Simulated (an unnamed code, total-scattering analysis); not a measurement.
**Reading the total scattering of a disordered sample**

The sample: BeF2 (Be 33.3, F 66.7 atom %) at 1100 K, fixed volume (mean pressure 1.0 GPa), ρ₀ = 0.0749 Å⁻³. The data come from ab initio molecular dynamics with the unnamed code (PBE, plane waves, PAW set soft_1, Nose-Hoover chain, no spin, fixed volume). The average runs over 1.12 ps of 72 atoms, so shells between rare elements are rough. Mean temperature 1152 K, largest m.s.d. 0.46 Å², energy drift -4 meV an atom (last third less first, no steady trend); the first quarter of the run is discarded. Preparation: a classical melt of SiO2 with the elements renamed and the cell rescaled, then 0.5 ps at 1430 K with a cheaper basis and a friction of 10 ps⁻¹ (mean temperature of the first stage 1353 K), too short to forget the start in full. So short a stretch relaxes bonds and nearest shells but still remembers its start. It is a melt by its history, in a run too short to show flow.

The totals are in Faber–Ziman form. Below 4 Å⁻¹ the partials are summed on the cell's own reciprocal vectors (from 0.64 Å⁻¹) and folded with a Gaussian of σ = 0.14 Å⁻¹; above it they are transforms of g(r) out to 6.7 Å, tapered over the last 40 %. The fold lowers sharp peaks, and with so few vectors their positions are good to about 0.1 Å⁻¹. X-rays take neutral-atom form factors, neutrons coherent lengths (Be 7.79, F 5.654 fm). G(r) = 4πrρ₀[g(r) − 1] carries the resolution of a Lorch-windowed transform up to 20 Å⁻¹. The patterns are simulated, not measured. The cell is small: beyond half the box only the part of each shell inside it is counted, and low-Q values rest on few vectors.

```
Q (Å⁻¹)  X-ray  neutron
    0.6   0.10     0.21
    0.9   0.24     0.40
    1.2   0.39     0.67
    1.5   0.81     1.32
    1.8   0.64     1.22
    2.1   0.42     0.86
    2.4   0.45     0.64
    2.7   1.16     0.60
    3.0   1.61     0.70
    3.3   1.13     0.74
    3.6   0.87     0.77
    3.9   0.72     0.79
    4.2   0.74     0.93
    4.5   0.85     1.13
    4.8   1.06     1.33
    5.1   1.33     1.45
    5.4   1.44     1.38
    5.7   1.27     1.14
    6.0   0.98     0.90
    6.3   0.80     0.80
    6.6   0.75     0.80
    6.9   0.77     0.80
    7.2   0.83     0.81
    7.5   0.95     0.88
    7.8   1.07     0.99
    8.1   1.13     1.09
    8.4   1.11     1.12
    8.7   1.06     1.12
    9.0   1.02     1.10
    9.3   1.01     1.08
    9.6   1.02     1.05
    9.9   1.02     1.01
   10.2   1.00     0.97
   10.5   0.98     0.94
   10.8   0.97     0.93
   11.1   0.96     0.93
   11.4   0.95     0.94
   11.7   0.96     0.96
   12.0   0.98     0.99
```

G(r):

X-ray, r (Å) and value: 1.0 -0.91, 1.1 -1.15, 1.2 -1.34, 1.3 -1.10, 1.4 -0.13, 1.5 1.00, 1.6 1.24, 1.7 0.36, 1.8 -0.90, 1.9 -1.69, 2.0 -1.86, 2.1 -1.69, 2.2 -1.10, 2.3 0.01, 2.4 1.43, 2.5 2.52, 2.6 2.67, 2.7 1.97, 2.8 0.88, 2.9 -0.09, 3.0 -0.73, 3.1 -1.09, 3.2 -1.22, 3.3 -1.18, 3.4 -1.04, 3.5 -0.88, 3.6 -0.74, 3.7 -0.56, 3.8 -0.31, 3.9 -0.07, 4.0 0.06, 4.1 0.08, 4.2 0.06, 4.3 0.06, 4.4 0.17, 4.5 0.40, 4.6 0.71, 4.7 1.00, 4.8 1.16, 4.9 1.15, 5.0 0.97, 5.1 0.67, 5.2 0.32, 5.3 -0.04, 5.4 -0.34, 5.5 -0.53, 5.6 -0.58, 5.7 -0.56, 5.8 -0.51, 5.9 -0.45, 6.0 -0.34

neutron, r (Å) and value: 1.0 -0.92, 1.1 -1.02, 1.2 -1.11, 1.3 -0.64, 1.4 0.99, 1.5 2.93, 1.6 3.40, 1.7 2.02, 1.8 0.04, 1.9 -1.22, 2.0 -1.67, 2.1 -1.81, 2.2 -1.67, 2.3 -1.17, 2.4 -0.45, 2.5 0.15, 2.6 0.36, 2.7 0.26, 2.8 0.04, 2.9 -0.14, 3.0 -0.31, 3.1 -0.52, 3.2 -0.73, 3.3 -0.83, 3.4 -0.74, 3.5 -0.55, 3.6 -0.31, 3.7 -0.03, 3.8 0.30, 3.9 0.59, 4.0 0.70, 4.1 0.63, 4.2 0.44, 4.3 0.24, 4.4 0.11, 4.5 0.12, 4.6 0.26, 4.7 0.44, 4.8 0.55, 4.9 0.56, 5.0 0.48, 5.1 0.34, 5.2 0.17, 5.3 -0.02, 5.4 -0.15, 5.5 -0.20, 5.6 -0.16, 5.7 -0.10, 5.8 -0.05, 5.9 -0.01, 6.0 0.02

Q: Assign the low-r maxima. Which coordination numbers can be read off, and what are they?

Each pair enters with the weight ci cj fi fj (2 − δij)/⟨f⟩², taking f = Z for X-rays at Q = 0: F–F 0.67 / 0.35; Be–F 0.30 / 0.48; Be–Be 0.03 / 0.17 (X-ray / neutron).

| radiation | maximum (Å) | G (Å⁻²) | pairs that make it (share of the curvature of G, each pair at the same resolution) |
| --- | --- | --- | --- |
| X-ray | 1.57 | 1.32 | Be–F 100 % |
| X-ray | 2.57 | 2.75 | F–F 100 % |
| neutron | 1.57 | 3.51 | Be–F 100 % |
| neutron | 2.61 | 0.37 | F–F 100 % |
| neutron | 4.00 | 0.70 | Be–F 100 % |

The first neutron peak is mostly one pair, so its area estimates the neighbours: ∫ r [G + 4πρ₀r] dr from 1.10 to 2.10 Å is 2.93, and times c(F)/weight = 0.667/0.483 gives 4.0 F around each Be; the count from the coordinates is 4.00.

From the coordinates:

| pair | first peak (Å) | g there | first minimum (Å) | g there | neighbours |
| --- | --- | --- | --- | --- | --- |
| Be–F | 1.55 | 9.5 | 2.24 | 0.01 | 4.0 F per Be, 2.0 Be per F |
| F–F | 2.55 | 3.3 | 3.16 | 0.51 | 6.9 |
| Be–Be | 2.97 | 3.3 | 3.56 | 0.11 | 4.0 |

Bonded neighbours (only these pairs count: cutoffs Be–F 2.24 Å): Be: 3 0.8 %, 4 99 %; F: 2 99 %. F–Be–F peak at 106° and Be–F–Be peak at 130°. These counts come from 15 frames.

Unlike atoms are nearest: the pair functions peak at 1.55 Å (Be–F) and 2.55 Å (F–F). The ratio of these peaks, 1.64 (±0.04), compares with 1.73 for a triangle, 1.63 for a tetrahedron and 1.41 for an octahedron, and Be has 4.0 anions. The weights that differ most between the probes (X-ray, neutron): F–F 0.67 and 0.35, Be–F 0.30 and 0.48 and Be–Be 0.03 and 0.17.

Measured cost of this study's runs, whether or not they are used above (unnamed code, PBE, BeF2, 72 atoms, k-mesh 1×1×1), all on 4 threads of Intel Xeon 6975P-C (Granite Rapids), shared host:

| run | cutoff | wall time |
| --- | --- | --- |
| dynamics stopped short of 355 steps | 320 eV | 16 min |
| dynamics of 985 steps | 420 eV | 57 min |

[Logs are printed without paths, hosts, clocks, repeated set-up lines and the standing remarks that a program may print on its own settings, such as how far it seeks lower states.]
